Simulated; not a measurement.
Computed results, one entry a study.

### BiB (model cell, started as zinc blende): the cell at rest

The structure is cubic, space group F-43m (No. 216). Conventional cell: a = 5.457 Å, b = 5.457 Å, c = 5.457 Å, α = 90.00°, β = 90.00°, γ = 90.00°. Nearest to B lie 4 Bi at 2.36 Å. Nearest to Bi lie 4 B at 2.36 Å. Farther neighbours are not listed.

```
B Bi
1.0
     0.00000    2.72835    2.72835
     2.72835    0.00000    2.72835
     2.72835    2.72835    0.00000
B Bi
1 1
Direct
  0.00000 0.00000 0.00000
  0.25000 0.25000 0.25000
```

| Item | Value |
| --- | --- |
| method | DFT PBEsol, scalar-relativistic, plane waves, PAW |
| program | unnamed code |
| settings of one run | cutoff 420 eV, 20×20×20 k-mesh, fixed occupations |
| cost | 5 runs, 18 s in all on 4 threads of Intel Xeon 6975P-C (Granite Rapids), shared host (the runs of this entry) |
| notes | The structure was built from a prototype and need not be the compound’s stable phase. Spin-orbit coupling is left out, which can matter for the heavy elements here. The starting cell was built on a prototype and not taken from a measurement, so the phase need not exist. |
| space group after relaxation (within 0.01 Å) | F-43m |
| lattice constant a | 5.457 Å |
| lattice constant b | 5.457 Å |
| lattice constant c | 5.457 Å |
| volume per atom | 20.3 Å³ |
| gap on the k-mesh | 0.441 eV |

The forces vanish by symmetry and the pressure is -0.008 GPa, within the tolerances set. The cell now holds 20.31 Å³/atom. The relaxation keeps the symmetry of its start, so it says nothing on stability against lower symmetry.

[Logs are printed without paths, hosts, clocks, repeated set-up lines and the standing remarks that a program may print on its own settings, such as how far it seeks lower states.]

[Hosts, paths, dates, database ids (printed as entryN), source tags and the programs' standing remarks are cut or masked in the printed files.]
